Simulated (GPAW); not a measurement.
## Quasiparticle gap of CaS (honeycomb monolayer) in GPAW

Wanted: ground state, empty states, screening and self-energy for CaS (honeycomb monolayer).

Method: LDA and many-body steps on it, plane waves, in GPAW 26.7.0.

## 1. Set-up

The cell holds 2 atoms: 1 Ca and 1 S. Its edges and angles: a = 4.348 Å, b = 4.348 Å, c = 11.400 Å, α = 90.0°, β = 90.0°, γ = 120.0°. Vacuum lies along c.

Coordinates:

```cif
data_structure
_symmetry_space_group_name_H-M 'P 1'
_symmetry_Int_Tables_number 1
_cell_length_a 4.3477
_cell_length_b 4.3477
_cell_length_c 11.4000
_cell_angle_alpha 90.000
_cell_angle_beta 90.000
_cell_angle_gamma 120.000
_cell_volume 186.62
loop_
_atom_site_label
_atom_site_type_symbol
_atom_site_fract_x
_atom_site_fract_y
_atom_site_fract_z
_atom_site_occupancy
Ca1 Ca 0.33333 0.66667 0.48246 1
S2 S 0.66667 0.33333 0.51754 1
```

The start is a generated structure, not a measured one.

## 2. Relaxation

This step: GPAW 26.7.0; DFT, LDA, plane waves, PAW.

A relaxation at this level of theory: leftover forces would pass straight into the levels.

run.py

```python
import json
import numpy as np
from gpaw.mpi import world
from ase import Atoms
from ase.constraints import FixSymmetry
from ase.filters import FrechetCellFilter
from ase.optimize import BFGS
from gpaw import GPAW, PW, FermiDirac

atoms = Atoms(['Ca', 'S'],
    cell=[[4.3476779244, 0.0000000000, 0.0000000000],
      [-2.1738389622, 3.7651995300, 0.0000000000],
      [0.0000000000, 0.0000000000, 11.4000000000]],
    scaled_positions=[[0.3333333333, 0.6666666667, 0.4824561404],
      [0.6666666667, 0.3333333333, 0.5175438596]],
    pbc=(True, True, False))
atoms.set_constraint(FixSymmetry(atoms))
atoms.calc = GPAW(mode=PW(550),
    xc='LDA',
    kpts={'size': (6, 6, 1), 'gamma': True},
    occupations=FermiDirac(0.02),
    convergence={'density': 1e-5},
    txt='relax.txt')
steps = []
opt = BFGS(FrechetCellFilter(atoms, mask=[1, 1, 0, 0, 0, 1]), logfile='bfgs.log')
opt.attach(lambda: steps.append([atoms.get_potential_energy(), atoms.cell[:], atoms.positions.copy(), atoms.get_forces()]))
converged = opt.run(fmax=0.03, steps=50)
res = {'converged': bool(converged), 'steps': steps, 'cell': atoms.cell[:], 'frac': atoms.get_scaled_positions()}

if world.rank == 0:
    with open('result.json', 'w') as f:
        json.dump(res, f, default=lambda x: x.tolist())
```

Started as:

```
$ mpirun -n 4 gpaw python run.py
```

Numbers of over 12 decimals in the logs are rounded to 6 here.

The program printed:

```text
Step     Time          Energy          fmax
BFGS:    0        -9.779420        0.700291
BFGS:    1        -9.793142        0.534050
BFGS:    2        -9.820901        0.319371
[...]
BFGS:    6        -9.873035        0.188485
BFGS:    7        -9.875542        0.015212
```

The job ended after 26 s (4 MPI ranks of Arm Neoverse V1, shared host; peak memory 0.95 GiB).

Relaxation path:

| step | energy less that of the first step (eV) | largest force (eV/Å) |
| --- | --- | --- |
| 1 | 0.0000 | 0.1896 |
| 2 | -0.0137 | 0.2236 |
| 3 | -0.0415 | 0.3194 |
| 4 | -0.0453 | 0.3164 |
| 5 | -0.0651 | 0.2396 |
| 6 | -0.0788 | 0.1487 |
| 7 | -0.0936 | 0.0374 |
| 8 | -0.0961 | 0.0077 |

The atoms that moved most (Å):

| atom | dx | dy | dz | length |
| --- | --- | --- | --- | --- |
| Ca1 | 0.000 | 0.000 | 0.195 | 0.195 |
| S2 | 0.000 | 0.000 | -0.195 | 0.195 |

The relaxed structure:

```xyz
2
Lattice="4.4866 0.0000 0.0000 -2.2433 3.8855 0.0000 0.0000 0.0000 11.4000" Properties=species:S:1:pos:R:3
Ca    0.0000    2.5903    5.6953
S     2.2433    1.2952    5.7048
```

## 3. Ground state

The ground-state density comes first.

run.py

```python
import json
import numpy as np
from gpaw.mpi import world
from ase import Atoms
from gpaw import GPAW, PW, FermiDirac

atoms = Atoms(['Ca', 'S'],
    cell=[[4.4865590190, 0.0000000000, 0.0000000000],
      [-2.2432795095, 3.8854740861, 0.0000000000],
      [0.0000000000, 0.0000000000, 11.4000000000]],
    scaled_positions=[[0.3333333333, 0.6666666667, 0.4995840114],
      [0.6666666667, 0.3333333333, 0.5004251925]],
    pbc=(True, True, False))
calc = GPAW(mode=PW(450),
    xc='LDA',
    kpts={'size': (9, 9, 1), 'gamma': True},
    occupations=FermiDirac(0.001),
    nbands=-7,
    convergence={'density': 1e-6, 'bands': -3},
    maxiter=100,
    txt='gs.txt')
atoms.calc = calc
res = {'energy': atoms.get_potential_energy()}
kpts = calc.get_ibz_k_points()
res['kpts'] = kpts
res['eigenvalues'] = [calc.get_eigenvalues(kpt=k) for k in range(len(kpts))]
res['n_electrons'] = calc.get_number_of_electrons()
calc.write('gs.gpw')

if world.rank == 0:
    with open('result.json', 'w') as f:
        json.dump(res, f, default=lambda x: x.tolist())
```

Started as:

```
$ mpirun -n 4 gpaw python run.py
```

The program printed:

```text
__  _  _
 | _ |_)|_||  |
 |__||  | ||/\| - 26.7.0

Input parameters:
  mode=PW(ecut=450.000000),
  convergence={'density': 1e-06, 'bands': -3},
  kpts=MonkhorstPack(size=(9, 9, 1), gamma=True),
  maxiter=100,
  nbands=-7,
  occupations=Occupations(name='fermi-dirac', width=0.001, fixmagmom=False),
  xc=XC(name='LDA')
  [... matrices ...]
Diagonalizing LCAO Hamiltonian
Converting LCAO to pw mode

        Ca  S

Atoms  # Å, Bohr magnetons
|   | symbol |         x |        y |        z |    initial magnetic moments |
| 0 |     Ca | -0.000000 | 2.590316 | 5.695258 | ( 0.0000,  0.0000,  0.0000) |
| 1 |      S |  2.243280 | 1.295158 | 5.704847 | ( 0.0000,  0.0000,  0.0000) |

Unit cell  # Å
| periodic |         x |        y |         z |   lengths |     angles |
|      yes |  4.486559 | 0.000000 |  0.000000 |  4.486559 |  90.000000 |
|      yes | -2.243280 | 3.885474 |  0.000000 |  4.486559 |  90.000000 |
|       no |  0.000000 | 0.000000 | 11.400000 | 11.400000 | 120.000000 |

Number of symmetries: 6
Symmetry operations  # r_c * U_cc + t_c -> r_c
|   | kind |            matrix            |
| 0 |  σ   |  1, 1, 0,  0,-1, 0,  0, 0, 1 |
| 1 |  E   |  1, 0, 0,  0, 1, 0,  0, 0, 1 |
| 2 |  C3  |  0, 1, 0, -1,-1, 0,  0, 0, 1 |
| 3 |  σ   |  0,-1, 0, -1, 0, 0,  0, 0, 1 |
| 4 |  σ   | -1, 0, 0,  1, 1, 0,  0, 0, 1 |
| 5 |  C3  | -1,-1, 0,  1, 0, 0,  0, 0, 1 |

BZ-sampling:
  Number of BZ points: 81
  Number of IBZ points: 12

  Monkhorst-Pack size: [9, 9, 1]
  Monkhorst-Pack shift: [0, 0, 0]

K-points  # in reciprocal-cell coordinates
|     |                                coordinates |     weight |
|   0 | (  0.00000000,   0.00000000,   0.00000000) | 0.01234568 |
|   1 | (  0.11111111,   0.00000000,   0.00000000) | 0.07407407 |
|   2 | (  0.22222222,  -0.11111111,   0.00000000) | 0.07407407 |
|   3 | (  0.22222222,   0.00000000,   0.00000000) | 0.07407407 |
|   4 | (  0.33333333,  -0.11111111,   0.00000000) | 0.14814815 |
|   5 | (  0.33333333,   0.00000000,   0.00000000) | 0.07407407 |
|   6 | (  0.33333333,   0.33333333,   0.00000000) | 0.02469136 |
|   7 | (  0.44444444,  -0.22222222,   0.00000000) | 0.07407407 |
|   8 | (  0.44444444,  -0.11111111,   0.00000000) | 0.14814815 |
|   9 | (  0.44444444,   0.00000000,   0.00000000) | 0.07407407 |
| ... |                                            |            |
|  11 | (  0.44444444,   0.44444444,   0.00000000) | 0.07407407 |

Plane wave coefficients: 4365
Cutoff: 450.000000 eV

Spin-components: 1 (collinear spins)
Bands:           15
Projectors:      10
Spin-degeneracy: 2
Datatype:        complex128

  Storage: CPU
  Wave functions: 12_571_200 bytes (3_142_800 per core)
  Projectors: 17_599_680 bytes (4_399_920 per core)
  [... matrices ...]
Parallelization:
  kpt:    4
  domain: 1
  band:   1

Density:
  Valence electrons: 16.0
  Components: 1
  Grid points: [24 24 56]
  Charge: 0.0  # |e|

Potential:
  Grid points: [24 24 56]

species:
  Ca:
    name:    Calcium
    Z:       20.0
    valence: 10
    core:    10
    charge:  0.0  # [|e|]
    compensation charges:
      type: gauss
      rc: 0.37  # [Å]
      lmax: 2
    cutoffs:
      filter: 2.10  # [Å]
      core: 1.17  # [Å]
    projectors
    | kind |    occ | energy [eV] | rcut [Å] |
    |   3s |  2.000 |     -46.826 |    1.175 |
    |   4s |  2.000 |      -3.864 |    1.175 |
    |   3p |  6.000 |     -27.986 |    1.154 |
    |    p |        |      -0.774 |    1.154 |
    |    d |        |       0.000 |    0.937 |

    Using partial waves for Ca as LCAO basis

  S:
    name:    Sulfur
    Z:       16.0
    valence: 6
    core:    10
    charge:  0.0  # [|e|]
    compensation charges:
      type: gauss
      rc: 0.24  # [Å]
      lmax: 2
    cutoffs:
      filter: 1.77  # [Å]
      core: 1.66  # [Å]
    projectors
    | kind |    occ | energy [eV] | rcut [Å] |
    |   3s |  2.000 |     -17.278 |    0.974 |
    |   3p |  4.000 |      -7.106 |    0.979 |
    |    s |        |       9.933 |    0.974 |
    |    p |        |      20.105 |    0.979 |
    |    d |        |       0.000 |    0.900 |

    Using partial waves for S as LCAO basis

Reference energy: -29290.996798  # eV

eigensolver:
  PPCG
  Converge bands: -3
  niter=2

density mixing:
  MSR1-Mixer
  Pratt-step length: 0.05
  Maximum mixing coefficient: 0.75
  Old densities: 10
  SVD Regularization: 0.005
  Good broyden scale: 1.0
  Trust region scale: 1.0
  Backstep threshold: 4.0
  History deletion threshold: 6.0
  Fourier metric: weight=20.0, sigma=0.015

occupation numbers:
  Fermi-Dirac:
    width: 0.0010  # eV

poisson solver:
  ecut: 3600.000000  # eV

xc functional:
  name: None

Initialization done in: 0.800 s

convergence criteria:
- Maximum integral of absolute [dens]ity change: 1e-06 electrons / valence electron
- Maximum [total energy] change in last 3 cyles: 0.0005 eV / valence electron
- Maximum integral of absolute [eigenst]ate change: 4e-08 eV^2 / valence electron
maximum number of iterations: 100

SCF iterations
|iter     |     time |      energy | eigst |  dens |
|iter:   1|  |  -10.701007 | +2.21 |       |
|iter:   2|  |  -10.568240 | +0.53 | -0.94 |
|iter:   3|  |   -9.886671 | -0.33 | -0.98 |
|iter:   4|  |   -9.861838 | -0.24 | -1.46 |
|iter:   5|  |   -9.861933 | -0.55 | -1.84 |
|iter:   6|  |   -9.862120c| -0.59 | -2.59 |
|iter:   7|  |   -9.862127c| -0.61 | -3.14 |
|iter:   8|  |   -9.862127c| -0.93 | -3.66 |
|iter:   9|  |   -9.862127c| -1.52 | -4.21 |
|iter:  10|  |   -9.862127c| -2.05 | -4.84 |
|iter:  11|  |   -9.862127c| -2.40 | -5.77 |
|iter:  12|  |   -9.862127c| -2.94 | -6.33c|
|iter:  13|  |   -9.862127c| -3.24 | -6.99c|
|iter:  14|  |   -9.862127c| -3.66 | -7.59c|
|iter:  15|  |   -9.862127c| -4.08 | -8.15c|
|iter:  16|  |   -9.862127c| -4.67 | -8.72c|
|iter:  17|  |   -9.862127c| -5.13 | -9.20c|
|iter:  18|  |   -9.862127c| -5.43 | -9.71c|
|iter:  19|  |   -9.862127c| -5.88 |-10.41c|
|iter:  20|  |   -9.862127c| -6.26 |-10.88c|
|iter:  21|  |   -9.862127c| -6.83 |-11.20c|
|iter:  22|  |   -9.862127c| -7.16 |-11.88c|
|iter:  23|  |   -9.862127c| -7.66c|-11.54c|

Converged in 23 steps
SCF loop duration: 7.841 s (0.341 s/step)
Energy contributions relative to reference atoms: (reference = -29290.996798)
  [... matrices ...]
Energy contributions:
  Kinetic:          10.359637
  Coulomb:          -7.854774
  Zero:             -0.611744
  External:          0.000000
  Xc:              -11.755247
  Entropy:          -0.000000
  Spinorbit:         0.000000
  ----------------------------
  Free energy:      -9.862127
  Extrapolated:     -9.862127

dipole moment: (-2.032299, 1.173350, -0.006529)  # |e|*Ang

Fermi level: -2.926
Eigenvalues  # (at kpt = [0.000, 0.000, 0.000])
| band index |      eig [eV] | occ [0-2] |
|          0 |       -42.037 |     2.000 |
|          1 |       -23.481 |     2.000 |
|          2 |       -23.294 |     2.000 |
|          3 |       -23.294 |     2.000 |
|          4 |       -13.271 |     2.000 |
|          5 |        -3.947 |     2.000 |
|          6 |        -3.947 |     2.000 |
|          7 |        -3.564 |     2.000 |
|          8 |        -0.176 |     0.000 |
|          9 |         1.892 |     0.000 |
|         10 |         2.061 |     0.000 |
|         11 |         2.171 |     0.000 |
|         12 |         2.171 |     0.000 |
|         13 |         2.419 |     0.000 |
|         14 |         4.317 |     0.000 |

Gap: 3.263 eV
Transition (v -> c):
  (s=0, k=6, n=7, [0.33, 0.33, 0.00]) -> (s=0, k=0, n=8, [0.00, 0.00, 0.00])
Direct/indirect transitions are different
Direct gap: 3.389 eV
Transition at: (s=0, k=0, n=7, [0.00, 0.00, 0.00])
vacuum-level: 2.103  # V
# Writing to gs.gpw (mode='')
  [... matrices ...]
```

It took 11 s on 4 MPI ranks; peak memory 0.73 GiB; 42 s of CPU time.

This step gave:

* total energy: -9.862 eV
* gap: 3.263 eV
* k of the valence top: 0.3333, 0.3333, 0
* k of the conduction bottom: 0, 0, 0
* least direct gap: 3.389 eV

The gap is indirect, with the least direct gap 0.13 eV higher.

## 4. Bands along the symmetry lines

The cheap functional maps the bands first; the places of the edges decide which points the dearer methods must see.

run.py

```python
import json
import numpy as np
from gpaw.mpi import world
from gpaw import GPAW

path = [[0.000000, 0.000000, 0.000000],
    [0.062500, 0.000000, 0.000000],
    [0.125000, 0.000000, 0.000000],
    [0.187500, 0.000000, 0.000000],
    [0.250000, 0.000000, 0.000000],
    [0.312500, 0.000000, 0.000000],
    [0.375000, 0.000000, 0.000000],
    [0.437500, 0.000000, 0.000000],
    [0.500000, 0.000000, 0.000000],
    [0.479167, 0.041667, 0.000000],
    [0.458333, 0.083333, 0.000000],
    [0.437500, 0.125000, 0.000000],
    [0.416667, 0.166667, 0.000000],
    [0.395833, 0.208333, 0.000000],
    [0.375000, 0.250000, 0.000000],
    [0.354167, 0.291667, 0.000000],
    [0.333333, 0.333333, 0.000000],
    [0.291667, 0.291667, 0.000000],
    [0.250000, 0.250000, 0.000000],
    [0.208333, 0.208333, 0.000000],
    [0.166667, 0.166667, 0.000000],
    [0.125000, 0.125000, 0.000000],
    [0.083333, 0.083333, 0.000000],
    [0.041667, 0.041667, 0.000000],
    [0.000000, 0.000000, 0.000000]]
calc = GPAW('gs.gpw').fixed_density(kpts=path,
    symmetry='off',
    nbands=18,
    convergence={'bands': 14},
    txt='bands.txt')
res = {}
kpts = calc.get_ibz_k_points()
res['kpts'] = kpts
res['eigenvalues'] = [calc.get_eigenvalues(kpt=k) for k in range(len(kpts))]
res['n_electrons'] = calc.get_number_of_electrons()

if world.rank == 0:
    with open('result.json', 'w') as f:
        json.dump(res, f, default=lambda x: x.tolist())
```

Started as:

```
$ mpirun -n 4 gpaw python run.py
```

The program printed:

```text
Diagonalizing LCAO Hamiltonian
Converting LCAO to pw mode
convergence criteria:
- Maximum integral of absolute [eigenst]ate change: 4e-08 eV^2 / valence electron
maximum number of iterations: 100

SCF iterations
|iter     |     time |      energy | eigst |  dens |
|iter:   1|  |             | +2.33 |       |
|iter:   2|  |             | +0.96 |       |
|iter:   3|  |             | +0.26 |       |
[...]
|iter:  10|  |             | -5.69 |       |
|iter:  11|  |             | -6.61 |       |
|iter:  12|  |             | -7.41c|       |
SCF steps: 12
  __  _  _
 | _ |_)|_||  |
 |__||  | ||/\| - 26.7.0

Input parameters:
  mode=PW(ecut=450.000000),
  convergence={'bands': 14},
  gpts=array([24, 24, 56]),
  kpts=KPoints(kpts=array([[0.      , 0.      , 0.      ],
         [0.0625  , 0.      , 0.      ],
         [0.125   , 0.      , 0.      ],
         [0.1875  , 0.      , 0.      ],
[...]
[0.479167, 0.041667, 0.      ],
         [0.458333, 0.083333, 0.      ],
[...]
[0.416667, 0.166667, 0.      ],
[...]
[0.25    , 0.25    , 0.      ],
[...]
[0.125   , 0.125   , 0.      ],
         [0.083333, 0.083333, 0.      ],
         [0.041667, 0.041667, 0.      ],
         [0.      , 0.      , 0.      ]])),
  maxiter=100,
  nbands=18,
  occupations=Occupations(name='fermi-dirac', width=0.001, fixmagmom=False),
  parallel={},
  symmetry=Symmetry(point_group=False, time_reversal=False),
  xc=XC(name='LDA')
  [... matrices ...]
timing:  # [seconds]
  Total: 0.026  # ━━━━━━━━━━━━━━━━━━━━━━━━━━━━━━━━━━━━━━━━━━━━━━━━━━━━━━━━━━━
```

It took 12 s on 4 MPI ranks; peak memory 0.79 GiB; 47 s of CPU time.

Numbers from this step:

```
gap                        : 3.263 eV
k of the valence top       : 0.3333, 0.3333, 0
k of the conduction bottom : 0, 0, 0
least direct gap           : 3.389 eV
```

The gap is 3.263 eV, as in the run before at this level.

Electronic bands along the path, in eV, zero at the top of the highest filled band; v1 is the highest filled band, c1 the lowest empty one:

| point | v4 | v3 | v2 | v1 | c1 | c2 | c3 | c4 |
| --- | --- | --- | --- | --- | --- | --- | --- | --- |
| Γ | -9.83 | -0.51 | -0.51 | -0.13 | 3.26 | 5.33 | 5.50 | 5.61 |
| halfway | -9.66 | -0.89 | -0.28 | -0.08 | 3.93 | 5.27 | 5.41 | 5.86 |
| M | -9.49 | -1.14 | -0.03 | -0.02 | 4.54 | 4.81 | 5.07 | 5.23 |
| halfway | -9.47 | -1.02 | -0.18 | -0.01 | 4.29 | 4.61 | 4.88 | 5.86 |
| K | -9.45 | -0.83 | -0.39 | 0.00 | 4.10 | 4.41 | 4.97 | 6.37 |
| halfway | -9.62 | -0.92 | -0.26 | -0.06 | 4.10 | 5.03 | 5.44 | 5.63 |
| Γ | -9.83 | -0.51 | -0.51 | -0.13 | 3.26 | 5.33 | 5.50 | 5.61 |

The electronic bands as a text plot (rows in eV, shown from -8.0 to 5.6 only):

```
    5.3 |++++++++++++++++++++++++                   +++++++++++++
    4.8 |              ++++++++++++++++++++++++++++++++
    4.2 |         ++++++++      +++++++++++++++++++++++
    3.6 |    +++++                                     ++++++
    3.1 |++++                                                ++++
    2.5 |
    1.9 |
    1.4 |
    0.8 |
    0.2 |            *******************************
   -0.3 |*****************       ********************************
   -0.9 |    ************************************************
   -1.5 |
   -2.0 |
   -2.6 |
   -3.2 |
   -3.7 |
   -4.3 |
   -4.9 |
   -5.4 |
   -6.0 |
   -6.6 |
   -7.1 |
   -7.7 |
         Γ                   M           K                      Γ
```

## 5. Empty states on the mesh, 6×6×1 mesh, 332 bands

The sums over transitions need many empty states on a uniform mesh; this step solves for them.

run.py

```python
import json
import numpy as np
from gpaw.mpi import world
from gpaw import GPAW

calc = GPAW('gs.gpw').fixed_density(kpts={'size': (6, 6, 1), 'gamma': True},
    parallel={'domain': 1, 'band': 1},
    txt='nscf.txt')
calc.diagonalize_full_hamiltonian(nbands=332)
calc.write('full.gpw', mode='all')
res = {}
kpts = calc.get_ibz_k_points()
res['kpts'] = kpts
res['eigenvalues'] = [calc.get_eigenvalues(kpt=k) for k in range(len(kpts))]
res['n_electrons'] = calc.get_number_of_electrons()

if world.rank == 0:
    with open('result.json', 'w') as f:
        json.dump(res, f, default=lambda x: x.tolist())
```

Started as:

```
$ mpirun -n 4 gpaw python run.py
```

The program printed:

```text
Diagonalizing LCAO Hamiltonian
Converting LCAO to pw mode
convergence criteria:
- Maximum integral of absolute [eigenst]ate change: 4e-08 eV^2 / valence electron
maximum number of iterations: 100

SCF iterations
|iter     |     time |      energy | eigst |  dens |
|iter:   1|  |             | +2.11 |       |
|iter:   2|  |             | +0.69 |       |
|iter:   3|  |             | -0.14 |       |
[...]
|iter:  37|  |             | -7.18 |       |
|iter:  38|  |             | -7.37 |       |
|iter:  39|  |             | -7.54c|       |
SCF steps: 39
  __  _  _
 | _ |_)|_||  |
 |__||  | ||/\| - 26.7.0

Input parameters:
  mode=PW(ecut=450.000000),
  convergence={'density': 1e-06, 'bands': -3},
  gpts=array([24, 24, 56]),
  kpts=MonkhorstPack(size=(6, 6, 1), gamma=True),
  maxiter=100,
  nbands=15,
  occupations=Occupations(name='fermi-dirac', width=0.001, fixmagmom=False),
  parallel={'domain': 1, 'band': 1},
  xc=XC(name='LDA')
Matrix size: 4365x4365
# Writing to full.gpw (mode='all')
  [... matrices ...]

timing:  # [seconds]
  Total: 139.960  # ━━━━━━━━━━━━━━━━━━━━━━━━━━━━━━━━━━━━━━━━━━━━━━━━━━━━━━━━━
```

It took 2.5 min on 4 MPI ranks; peak memory 6.4 GiB; 9.9 min of CPU time.

This step gave:

| Item | Value |
| --- | --- |
| gap | 3.263 eV |
| k of the valence top | 0.3333, 0.3333, 0 |
| k of the conduction bottom | 0, 0, 0 |
| least direct gap | 3.389 eV |
| k points computed | 7 |
| lowest point of the top converged band, above the valence top | 80.6297 eV |

On this mesh the gap is 3.263 eV.

(Part 1 of 2 ends here.)

[Paths, hosts, dates, memory and timing lines, banners, echoed tables and standing remarks are left out of the program output.]

[Logs are printed without paths, hosts, clocks, repeated set-up lines and the standing remarks that a program may print on its own settings, such as how far it seeks lower states.]

[Runs of the session that timed out or met a known fault of the program may be left out.]

[Hosts, paths, dates, database ids (printed as entryN), source tags and the programs' standing remarks are cut or masked in the printed files.]
